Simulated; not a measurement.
**What TaInS3 (model cell, started as cubic perovskite with Ta in the octahedra) distorts into**

Wanted: the energy along a soft mode of TaInS3 (model cell, started as cubic perovskite with Ta in the octahedra) and the structure at the end.

Program: an electronic-structure code. Level of theory: DFT PBE, scalar-relativistic, plane waves, PAW; PAW set soft_1. Results are calculated unless marked as measured.

The structure was built from a prototype and need not be the compound's stable phase.

### Step 1. Set-up

The structure is cubic, space group Pm-3m (No. 221). Conventional cell: a = 4.858 Å, b = 4.858 Å, c = 4.858 Å, α = 90.00°, β = 90.00°, γ = 90.00°. Nearest to In lie 12 S at 3.43 Å. Nearest to Ta lie 6 S at 2.43 Å. Nearest to S lie 2 Ta at 2.43 Å. Farther neighbours and most contacts between anions are not listed.

### Step 2. The dispersion

The cell comes from relaxations at this level that are not shown. Stability and thermal properties need the whole zone. Linear response on a 2×2×2 q mesh gives force constants as far as a supercell of that size would.

File input.yaml:

```yaml
crystal:
  lattice:
    - [4.8575955774, 0.0, 0.0]
    - [0.0, 4.8575955774, 0.0]
    - [0.0, 0.0, 4.8575955774]
  atoms:
    - { symbol: In, position: [0.0, 0.0, 0.0] }
    - { symbol: Ta, position: [0.5, 0.5, 0.5] }
    - { symbol: S, position: [0.5, 0.5, 0.0] }
    - { symbol: S, position: [0.5, 0.0, 0.5] }
    - { symbol: S, position: [0.0, 0.5, 0.5] }
kpoints:
  mp_grid: { grid: [8, 8, 8] }
hamiltonian:
  xc: pbe
  pseudopotentials: { kind: paw, paw: { folder: soft_1 } }
scf:
  occupations: { method: methfessel_paxton, width: 0.2 }
output:
  eigenvalues: true
phonons:
  method: dfpt
  qmesh: [2, 2, 2]
  temperatures: { t_max: 1000, t_step: 50 }
  qpath:
    path:
      - [[0.0, 0.0, 0.0], [0.0, 0.5, 0.0], [0.5, 0.5, 0.0], [0.0, 0.0, 0.0], [0.5, 0.5, 0.5], [0.0, 0.5, 0.0]]
      - [[0.5, 0.5, 0.5], [0.5, 0.5, 0.0]]
    npoints: 10
```

Started as:

```sh
$ dft run input.yaml --threads 4 --pin off --max-ram 16384MiB --backend cpu --events-out ev --progress --plain --runs-dir out
```

Numbers of over 12 decimals in the logs are rounded to 6 here.

The log of the run:

```text
Engine: dft, aarch64-unknown-linux-gnu
Pseudopotentials: kind: paw
Pseudopotential: In, paw, valence charge 13, recommended cutoff 420 eV (normal), soft_1/In.paw
Pseudopotential: Ta, paw, valence charge 13, recommended cutoff 420 eV (normal), soft_1/Ta.paw
Pseudopotential: S, paw, valence charge 6, recommended cutoff 420 eV (normal), soft_1/S.paw
Functional definition: PBE
  parameter kappa = 0.804
  parameter beta = 0.066725
  exchange = pbe_x(kappa = kappa, mu = beta*pi^2/3)
  correlation = pbe_c(beta = beta)
Crystal: 5 atoms, lattice volume = 114.621 Å³
Basis set: ecut = 420 eV, 2205 PW (Γ), exchange–correlation on 72×72×72 points (8 copies of the dense FFT grid, shifted against one another)
Bands: 27, of which v1, the nominal top of the filled ones, is band 22 counted from 1 (21 counted from 0)
Symmetry: 48 space group operations
k-points: 35 of 512
Non-local potential: In, projectors of the file, l = 0: 2, l = 1: 2, l = 2: 2, l = 3: 1
Non-local potential: Ta, projectors of the file, l = 0: 3, l = 1: 2, l = 2: 2, l = 3: 1
Non-local potential: S, projectors of the file, l = 0: 2, l = 1: 2, l = 2: 1
PAW form: soft (Blöchl's): semilocal exchange-correlation on the pseudo side does not see the compensation charge
PAW one-centre angular grid: In, 590 points (default); XC on 64 Gauss nodes
PAW one-centre angular grid: Ta, 590 points (default); XC on 64 Gauss nodes
PAW one-centre angular grid: S, 110 points (default); XC on 64 Gauss nodes
Initial density: superposition of atomic densities (chi_scale 0.1, normalization cell, long waves kept (reshape's long-wave potential 0.00 eV rms))
Initial wavefunctions: pseudopotential atomic-orbital guess
Functional: x = pbe(κ = 0.804, μ = 0.219515), c = pbe(β = 0.066725)
SCF iter   1: F=—  HF=-18240.417888 eV  |F-HF|=—  |Δ(HF+E_count)|=         —  Δρ=2.55e-2  dr2=6.60e-1  ethr=3.10e-3  ⟨swp⟩=6.5  Hψ=4403  notcnv=0
preconditioner: auto → Kerker (q_TF=auto, 2.326 Å⁻¹)  [metal: Δε(μ)=0.130 eV  Ē_g=9.854 eV  σ=0.200 eV  W_gap=0.48  n_scr=26 (ndim 8)  ℏωp=20.8 eV  f_vac=0.000  D(μ)=1.49/eV (n_scr^D=6)]
SCF iter   2: F=—  HF=-18240.300221 eV  |F-HF|=—  |Δ(HF+E_count)|=   1.18e-1  S|Δr|=    0.00e0  Δρ=1.55e-2  dr2=2.82e-1  ethr=1.50e-3  ⟨swp⟩=1.0  Hψ=1226  notcnv=0
SCF iter   3: F=—  HF=-18240.238601 eV  |F-HF|=—  |Δ(HF+E_count)|=   6.16e-2  S|Δr|=    0.00e0  Δρ=3.08e-3  dr2=1.99e-2  ethr=6.40e-4  ⟨swp⟩=2.5  Hψ=1418  notcnv=0
SCF iter   4: F=—  HF=-18240.237203 eV  |F-HF|=—  |Δ(HF+E_count)|=   1.40e-3  S|Δr|=    0.00e0  Δρ=1.26e-3  dr2=3.67e-3  ethr=4.52e-5  ⟨swp⟩=2.5  Hψ=1690  notcnv=0  defer=10
SCF iter   5: F=—  HF=-18240.237576 eV  |F-HF|=—  |Δ(HF+E_count)|=   3.73e-4  S|Δr|=    0.00e0  Δρ=3.93e-4  dr2=4.98e-4  ethr=8.33e-6  ⟨swp⟩=2.0  Hψ=1235  notcnv=0  defer=10
SCF iter   6: F=—  HF=-18240.237615 eV  |F-HF|=—  |Δ(HF+E_count)|=   3.88e-5  S|Δr|=    0.00e0  Δρ=9.44e-5  dr2=1.13e-5  ethr=1.13e-6  ⟨swp⟩=2.0  Hψ=1284  notcnv=0  defer=12
SCF iter   7: F=—  HF=-18240.237618 eV  |F-HF|=—  |Δ(HF+E_count)|=   3.34e-6  S|Δr|=    0.00e0  Δρ=2.21e-5  dr2=5.12e-7  ethr=2.57e-8  ⟨swp⟩=2.0  Hψ=1566  notcnv=0  defer=13
SCF iter   8: F=—  HF=-18240.237617 eV  |F-HF|=—  |Δ(HF+E_count)|=   1.34e-6  S|Δr|=    0.00e0  Δρ=4.63e-6  dr2=3.57e-8  ethr=1.16e-9  ⟨swp⟩=2.0  Hψ=1412  notcnv=0  defer=18
SCF iter   9: F=—  HF=-18240.237617 eV  |F-HF|=—  |Δ(HF+E_count)|=   1.51e-8  S|Δr|=    0.00e0  Δρ=8.37e-7  dr2=7.96e-10  ethr=8.12e-11  ⟨swp⟩=2.4  Hψ=1556  notcnv=0  defer=18
SCF iter  10: F=—  HF=-18240.237617 eV  |F-HF|=—  |Δ(HF+E_count)|=  4.37e-11  S|Δr|=    0.00e0  Δρ=1.01e-7  dr2=1.24e-11  ethr=1.81e-12  ⟨swp⟩=2.4  Hψ=1629  notcnv=0  defer=18
SCF iter  11: F=-18240.237617 eV  HF=-18240.237617 eV  |F-HF|=0.00e0  |Δ(HF+E_count)|=  1.09e-11  S|Δr|=    0.00e0  Δρ=3.11e-8  dr2=1.69e-12  ethr=1.00e-12  ⟨swp⟩=9.5  Hψ=4938  notcnv=0
SCF 1 converged in 11 iterations: F = -18240.237617 eV  dr2 = 1.69e-12
  greatest PAW one-centre occupation: 0.999 electrons in one spin orbital (limit 2), on the Ta atom at site 1 (counted from 0), in its partial waves of l = 0
Initial density: read from a saved state, or passed on in memory by an earlier SCF of this step, an earlier step, the calling program or the single point that the run made first
iter 1 solved again at ethr=1.81e-6 eV; its pass at ethr=3.10e-3 eV (dr2=7.98e-4 eV) is discarded
SCF iter   1: F=—  HF=-18240.237616 eV  |F-HF|=—  |Δ(HF+E_count)|=         —  Δρ=1.66e-6  dr2=1.96e-9  ethr=1.81e-6  ⟨swp⟩=3.1  Hψ=6972  notcnv=0
eigensolver tolerance schedule: the retry pair's looser diagonalisation over-reported the residual by 406257.66 of it (diagonalisation noise at an unbounded share of the residual, at the tolerance the schedule requests for it); recorded, not acted on — ethr = c·dr2/N_el stays at c = 1.0e-1
preconditioner: auto → Kerker (q_TF=auto, 2.326 Å⁻¹)  [metal: Δε(μ)=0.122 eV  Ē_g=9.751 eV  σ=0.200 eV  W_gap=0.48  n_scr=26 (ndim 8)  ℏωp=20.8 eV  f_vac=0.000  D(μ)=1.10/eV (n_scr^D=6)]
SCF iter   2: F=—  HF=-18240.237617 eV  |F-HF|=—  |Δ(HF+E_count)|=   1.10e-6  S|Δr|=    0.00e0  Δρ=7.41e-7  dr2=3.72e-10  ethr=4.46e-12  ⟨swp⟩=5.1  Hψ=3174  notcnv=0
SCF iter   3: F=—  HF=-18240.237617 eV  |F-HF|=—  |Δ(HF+E_count)|=  5.46e-11  S|Δr|=    0.00e0  Δρ=5.08e-7  dr2=1.77e-10  ethr=1.00e-12  ⟨swp⟩=1.1  Hψ=951  notcnv=0
SCF iter   4: F=—  HF=-18240.237617 eV  |F-HF|=—  |Δ(HF+E_count)|=  2.91e-11  S|Δr|=    0.00e0  Δρ=2.80e-7  dr2=5.58e-11  ethr=1.00e-12  ⟨swp⟩=1.0  Hψ=945  notcnv=0
SCF iter   5: F=—  HF=-18240.237617 eV  |F-HF|=—  |Δ(HF+E_count)|=  1.09e-11  S|Δr|=    0.00e0  Δρ=1.67e-7  dr2=2.02e-11  ethr=1.00e-12  ⟨swp⟩=1.0  Hψ=945  notcnv=0
SCF iter   6: F=-18240.237617 eV  HF=-18240.237617 eV  |F-HF|=0.00e0  |Δ(HF+E_count)|=    0.00e0  S|Δr|=    0.00e0  Δρ=9.61e-8  dr2=6.67e-12  ethr=1.00e-12  ⟨swp⟩=2.4  Hψ=2024  notcnv=0
SCF 2 converged in 6 iterations: F = -18240.237617 eV  dr2 = 6.67e-12
phonons: the bands overlap, so this run is a metal and interpolates without the dipole-dipole term. If the crystal is really an insulator or semiconductor, its LO-TO splitting is missing
NSCF: frozen V_eff on 35 k-points
NSCF: frozen V_eff on 125 k-points
DFPT response loops at q = (0, 0, 0) (fractional): preconditioner auto → Kerker (q_TF=auto, 2.326 Å⁻¹) (partly filled bands, converged f_vac=0.000); β = 1.00, the filter's whole step (`scf.mixing.beta` (0.50) is not read by the response loops under this deck's `scf.mixing.preconditioner`; to damp them name `kerker` or `kerker_dos`, under which they read `scf.mixing.beta`, and type it under 1.00, their step now; both keys bind the ground state too); Broyden in place of MSR1
NSCF: frozen V_eff on 250 k-points
DFPT response loops at q = (0, 0, -0.5) (fractional): mixed as the last ones told, above
NSCF: frozen V_eff on 250 k-points
DFPT response loops at q = (0, -0.5, -0.5) (fractional): mixed as the last ones told, above
NSCF: frozen V_eff on 250 k-points
DFPT response loops at q = (-0.5, -0.5, -0.5) (fractional): mixed as the last ones told, above
SCF converged after 11 iterations
Stability not checked: this state was not tested for a lower state beside it, because cold or Methfessel-Paxton smearing, or corrected tetrahedra, fill the levels in a way that the test cannot read (fill_not_monotonic; see scf.lower_state_search)
Free energy (F): -18240.237617 eV
Harris-Foulkes:  -18240.237617 eV  (|F-HF|=0.00e0)
Internal energy: -18240.245717 eV  (E = F + TS)
E sigma→0 (E₀):  -18240.239642 eV
Entropy (-TS):   0.008100 eV (1.620 meV/atom)
Fermi energy:    7.700512 eV
Step filling:    the computed levels leave a gap of 0.0011 eV = 0.0 smearing widths at the electron count; against every level under it full and every level over it empty, smearing changes F+E_penalty+E_count by +3.425 meV and its σ→0 estimate by +1.400 meV
--- Per-component energies (eV) ---
  E_band       = -279.114771
  E_kinetic    = 918.702680
  E_local      = -2512.121199  (includes V_loc(G=0)·N_el)
  E_nonlocal   = 419.220120
  E_hartree    = 931.852018
  E_xc         = -730.493346
  E_vxc        = -569.833372  (∫ρ·V_xc dr)
  E_paw        = -14332.945052  (= ΣΔE_a)
  E_vpaw       = -398.787302  (= ΣTr[D̂ρ^β])
  E_aug_tail   = 0.000238  (compensation charges beyond the density's cutoff)
  E_ewald      = -2934.461176
  E_smearing   = 0.008100  (= −TS)
  E_closure    = 0.000000  (closes the sum)
  Σ components = -18240.237617   (vs F -18240.237617, Δ=0.00e0)
--- Band table (eV; the first three rows and the last of 35) ---
  k-point 0: bands = [... 18 lower, 6.4344, 6.8434, 6.8434, 6.8434, 7.2211, 7.2211, 7.2211, 9.6216, ... 1 higher]
  k-point 1: bands = [... 18 lower, 6.3686, 6.5296, 6.7309, 6.7309, 7.2278, 7.9000, 7.9000, 9.6273, ... 1 higher]
  k-point 2: bands = [... 18 lower, 6.2192, 6.7618, 6.7618, 6.7830, 7.2443, 8.8268, 8.8268, 9.6392, ... 1 higher]
  k-point 34: bands = [... 18 lower, 4.5948, 7.7476, 7.7476, 7.7476, 10.0769, 10.0769, 10.0769, 13.8194, ... 1 higher]
--- Phonons (Γ-DFPT): 4 representative perturbations + reference (Σ response iterations 12) ---
  ASR residual: 1.073e-5 → 0.000e0 eV/Å²; symmetrization residual: 6.877e-6 eV/Å²
  ASR residual per site (eV/Å²): 9.95e-6 7.25e-6 1.07e-5 1.07e-5 1.07e-5
  Γ frequencies (cm⁻¹): -42.99 -42.99 -42.99 0.00 0.00 0.00 26.25 26.25 26.25 112.39 112.39 112.39 301.72 301.72 301.72
--- Phonons (arbitrary-q DFPT): 4 irreducible q on the 2×2×2 mesh ---
  q = [0.0000, 0.0000, 0.0000] (star 1, of the zone-centre solve; hermiticity 1.62e-6, symmetrization 6.37e-13): -42.99 -42.99 -42.99 -0.00 -0.00 0.00 26.25 26.25 26.25 112.39 112.39 112.39 301.72 301.72 301.72
  q = [0.0000, 0.0000, -0.5000] (star 3, 9 solved perturbations in 975 linear systems a pass and spin channel, the states on 125 of 512 k-point pairs; hermiticity 9.03e-7, symmetrization 8.39e-14): -19.78 -19.78 18.98 18.98 42.36 72.37 72.37 123.49 136.04 136.04 136.26 180.40 286.49 286.49 417.15
  q = [0.0000, -0.5000, -0.5000] (star 3, 9 solved perturbations in 975 linear systems a pass and spin channel, the states on 125 of 512 k-point pairs; hermiticity 1.78e-6, symmetrization 8.21e-14): -92.34 -26.64 14.56 14.56 25.77 125.33 125.33 127.77 127.77 168.36 168.36 185.39 201.93 271.55 451.00
  q = [-0.5000, -0.5000, -0.5000] (star 1, 4 solved perturbations in 350 linear systems a pass and spin channel, the states on 125 of 512 k-point pairs; hermiticity 7.73e-7, symmetrization 1.68e-12): -101.39 -101.39 -95.20 -95.20 -95.20 23.27 23.27 23.27 156.97 156.97 156.97 190.68 190.68 190.68 477.07
  sum rule: each row above includes the acoustic sum rule's correction from the zone centre's row sums; it moved no ω² by more than (0.30 cm⁻¹)²
  mesh force constants: q→R imaginary residual 6.56e-18; ASR residual 1.073e-5 → 0.000e0 eV/Å²; symmetrization residual 8.882e-15 eV/Å²
  interpolated dispersion: 62 rows × 15 modes
  density of states and harmonic sums: on the 14×14×14 q-mesh, interpolated from the force constants of a 2×2×2 supercell (no non-analytic term)
  largest difference from the sums on the solved wave vectors: F 3.51e-1 eV, S 4.73e-4 and C_V 1.23e-4 eV/K
  zero-point energy: 0.117166 eV/cell   skipped modes (ω ≤ 0): 199, of them read as no rigid motion or as one in doubt: 196 (1.455e0 modes/cell left out, lowest -101.39 cm⁻¹)   left out of the sums: 9.71e-2 of the cell's modes: C_V's classical limit lies that fraction below 3 k_B per atom; for a crystal, a wire or a layer, F and S can be off by more, and a phonons.interpolated_qmesh denser along its periods is the remedy for the sampling
```

Elapsed: 3.8 min, on 4 threads of Arm Neoverse V1, shared host; peak memory 1.2 GiB; 15 min of CPU time.

Numbers from this step:

```yaml
volume_per_atom: 22.92 Å³
gap_on_the_k_mesh: 0 eV
sum_rule_residual_before_enforcement: 1.07e-5 eV/Å²
lowest_frequency_on_the_path: -101.4 cm⁻¹
point_group: m-3m
highest_frequency_on_the_path_or_at_a_solved_wavevector: 477.1 cm⁻¹
highest_optical_mode_at_the_zone_centre_no_lo_to_term: 301.7 cm⁻¹
lowest_optical_zone_centre_mode: -42.99 cm⁻¹
lowest_mode_on_the_q_mesh_acoustic_modes_at_gamma_apart: -101.4 cm⁻¹
```

Frequencies (cm⁻¹) solved at each irreducible wavevector; negative means imaginary. Frequencies by wavevector, by row:

```tsv
q in reciprocal lattice units	star	mode 1	mode 2	mode 3	mode 4	mode 13	mode 14	mode 15
0 0 0	1	-43	-43	-43	0	301.7	301.7	301.7
0 0 -0.5	3	-19.8	-19.8	19	19	286.5	286.5	417.1
0 -0.5 -0.5	3	-92.3	-26.6	14.6	14.6	201.9	271.6	451
-0.5 -0.5 -0.5	1	-101.4	-101.4	-95.2	-95.2	190.7	190.7	477.1
```

Interpolated from a 2×2×2 q mesh. The phonon branches at the labelled points (cm⁻¹):

```tsv
point	branch 1	branch 2	branch 3	branch 4	branch 12	branch 13	branch 14	branch 15
Γ	-43	-43	-43	0	112	302	302	302
halfway	-23	-23	22	22	130	295	295	360
X	-20	-20	19	19	180	286	286	417
halfway	-23	15	18	20	192	247	280	432
M	-92	-27	15	15	185	202	272	451
halfway	-22	13	22	23	170	275	288	394
Γ	-43	-43	-43	0	112	302	302	302
halfway	4	15	15	30	168	250	250	425
R	-101	-101	-95	-95	191	191	191	477
halfway	-24	10	10	20	190	210	218	452
X	-20	-20	19	19	180	286	286	417
jump to R	-101	-101	-95	-95	191	191	191	477
halfway	-94	-25	-25	20	182	182	196	468
M	-92	-27	15	15	185	202	272	451
```

Symmetry leaves 4 wavevectors to solve. The lowest mode among them, the acoustic zeros apart, lies at q = (-0.5, -0.5, -0.5) and is imaginary, 101.4i cm⁻¹, so the energy falls along it.

### Step 3. The mode frozen in, largest atomic shift 0 Å

The mode followed lies at q = (-0.5, -0.5, -0.5) with frequency 101.4i cm⁻¹ and is 2-fold degenerate, the softest among the wavevectors solved. At small amplitude the distorted cell has space group no. 140 by a symmetry search on the positions. The undistorted cell that holds it gives the zero of energy on the same k mesh.

System of this step: TaInS3 (model cell, started as cubic perovskite with Ta in the octahedra). It takes space group Pm-3m (No. 221, cubic). The conventional cell has a = 4.858 Å, b = 4.858 Å, c = 4.858 Å, α = 90.00°, β = 90.00°, γ = 90.00°. Nearest to In lie 12 S at 3.43 Å. Nearest to Ta lie 6 S at 2.43 Å. Nearest to S lie 2 Ta at 2.43 Å. Farther neighbours and most contacts between anions are not listed.

input.yaml, the sections that differ from step 2:

```yaml
crystal:
  lattice:
    - [4.8575955774, 4.8575955774, 0.0]
    - [4.8575955774, 0.0, 4.8575955774]
    - [4.8575955774, 0.0, -4.8575955774]
  atoms:
    - { symbol: In, position: [0.0, 0.0, 1.0] }
    - { symbol: In, position: [0.0, 0.5, 0.5] }
    - { symbol: Ta, position: [0.5, 0.25, 0.75] }
    - { symbol: Ta, position: [0.5, 0.75, 0.25] }
    - { symbol: S, position: [0.5, 0.0, 1.0] }
    - { symbol: S, position: [0.5, 0.5, 0.5] }
    - { symbol: S, position: [0.0, 0.0, 0.5] }
    - { symbol: S, position: [0.0, 0.5, 0.0] }
    - { symbol: S, position: [0.5, 0.0, 0.5] }
    - { symbol: S, position: [0.5, 0.5, 0.0] }
output:
  forces: true
  stress: true
  eigenvalues: true
# kpoints, hamiltonian, scf: as in step 2
# phonons: removed
```

The log of the run:

```text
[...]
Crystal: 10 atoms, lattice volume = 229.242 Å³
Basis set: ecut = 420 eV, 4477 PW (Γ), exchange–correlation on 96×96×96 points (8 copies of the dense FFT grid, shifted against one another)
Bands: 54, of which v1, the nominal top of the filled ones, is band 44 counted from 1 (43 counted from 0)
Symmetry: 96 space group operations
[...]
k-points: 29 of 512
[...]
k-point 0: bands = [... 40 lower, 6.8417, 7.2450, 7.2450, 7.2450, 7.7396, 7.7396, 7.7396, 9.6475, ... 6 higher]
  k-point 1: bands = [... 40 lower, 6.6796, 7.6309, 7.6309, 7.6326, 7.6326, 7.6393, 7.6751, 9.8986, ... 6 higher]
  k-point 2: bands = [... 40 lower, 6.5843, 7.3475, 7.3475, 7.5005, 8.1973, 8.1973, 8.2321, 9.5772, ... 6 higher]
  k-point 28: bands = [... 40 lower, 6.7749, 6.7749, 7.2837, 7.2837, 8.9086, 8.9086, 9.9940, 9.9940, ... 6 higher]
[key lines of the parts left out:]
SCF converged after 8 iterations
Free energy (F): -36480.459503 eV
Fermi energy:    7.667878 eV
P = ⅓ Tr σ = -0.0568 GPa (-0.568 kbar)
```

Wall time 5.2 s (4 threads); peak memory 0.76 GiB.

Numbers from this step:

* pressure: -0.05682 GPa
* energy from the undistorted cell: 0 meV/atom

The run ends at a pressure of -0.06 GPa.

### Step 4. The mode frozen in, largest atomic shift 0.04 Å

The atoms are moved along the unstable eigenvector, the largest shift by 0.04 Å, with the cell fixed.

input.yaml, the sections that differ from step 3:

```yaml
crystal:
  lattice:
    - [4.8575955774, 4.8575955774, 0.0]
    - [4.8575955774, 0.0, 4.8575955774]
    - [4.8575955774, 0.0, -4.8575955774]
  atoms:
    - { symbol: In, position: [0.0, 0.0, 1.0] }
    - { symbol: In, position: [0.0, 0.5, 0.5] }
    - { symbol: Ta, position: [0.5, 0.25, 0.75] }
    - { symbol: Ta, position: [0.5, 0.75, 0.25] }
    - { symbol: S, position: [0.5, 0.0, 1.0] }
    - { symbol: S, position: [0.5, 0.5, 0.5] }
    - { symbol: S, position: [-0.0082345266, 0.0041172633, 0.5041172633] }
    - { symbol: S, position: [0.0082345266, 0.4958827367, -0.0041172633] }
    - { symbol: S, position: [0.5, -0.0041172633, 0.4958827367] }
    - { symbol: S, position: [0.5, 0.5041172633, 0.0041172633] }
# kpoints, hamiltonian, scf, output: as in step 3
```

The log of the run:

```text
[...]
Crystal: 10 atoms, lattice volume = 229.242 Å³
Basis set: ecut = 420 eV, 4477 PW (Γ), exchange–correlation on 96×96×96 points (8 copies of the dense FFT grid, shifted against one another)
Bands: 54, of which v1, the nominal top of the filled ones, is band 44 counted from 1 (43 counted from 0)
Symmetry: 16 space group operations
[...]
k-points: 59 of 512
[...]
k-point 0: bands = [... 40 lower, 6.8451, 7.1653, 7.2271, 7.2271, 7.7648, 7.7648, 7.8181, 9.6416, ... 6 higher]
  k-point 1: bands = [... 40 lower, 6.6829, 7.4518, 7.5384, 7.5600, 7.7329, 7.7460, 7.8337, 9.8925, ... 6 higher]
  k-point 2: bands = [... 40 lower, 6.5815, 7.3221, 7.3421, 7.4846, 8.2105, 8.2249, 8.2572, 9.5816, ... 6 higher]
  k-point 58: bands = [... 40 lower, 6.7734, 6.7734, 7.2859, 7.2859, 8.9141, 8.9141, 10.0004, 10.0004, ... 6 higher]
[key lines of the parts left out:]
SCF converged after 8 iterations
Free energy (F): -36480.465739 eV
Fermi energy:    7.674784 eV
P = ⅓ Tr σ = 0.0700 GPa (0.700 kbar)
```

It took 10 s on 4 threads; peak memory 0.94 GiB.

This step gave:

- pressure: 0.06998 GPa
- energy from the undistorted cell: -1.066 meV/atom

The energy, extrapolated to zero smearing, is -1.07 meV/atom against the undistorted cell.

The run ends at a pressure of 0.07 GPa, with forces up to 0.018 eV/Å.

### Step 5. Energy along the mode, all amplitudes (two of the runs are shown above)

An imaginary frequency means negative curvature, so the energy should fall and then rise again as anharmonic terms take over.

Numbers from this step:

```yaml
depth_at_the_lowest_point_sampled: 1.066 meV/atom
largest_atomic_shift_at_that_point: 0.04 Å
```

The energy from the parent by largest atomic shift:

```tsv
largest atomic shift (Å)	energy from the parent (meV/atom)
0.0000	0
0.0400	-1.07
0.0800	0.925
0.1400	19.9
```

Displacement at unit largest shift by atom:

```tsv
atom	x (Å)	y (Å)	z (Å)	size
In1	0.00	0.00	0.00	0.00
In2	0.00	0.00	0.00	0.00
Ta3	0.00	0.00	0.00	0.00
Ta4	0.00	0.00	0.00	0.00
S5	0.00	0.00	0.00	0.00
S6	0.00	0.00	0.00	0.00
S7	0.00	-1.00	0.00	1.00
S8	0.00	1.00	0.00	1.00
S9	-1.00	0.00	0.00	1.00
S10	1.00	0.00	0.00	1.00
```

The lowest of the steps tried is at 0.04 Å, 1.07 meV/atom below the parent; the bottom of the well need not coincide with a step.

[end of part 1 of 3]

[Logs are printed without paths, hosts, clocks, repeated set-up lines and the standing remarks that a program may print on its own settings, such as how far it seeks lower states.]

[Hosts, paths, dates, database ids (printed as entryN), source tags and the programs' standing remarks are cut or masked in the printed files.]
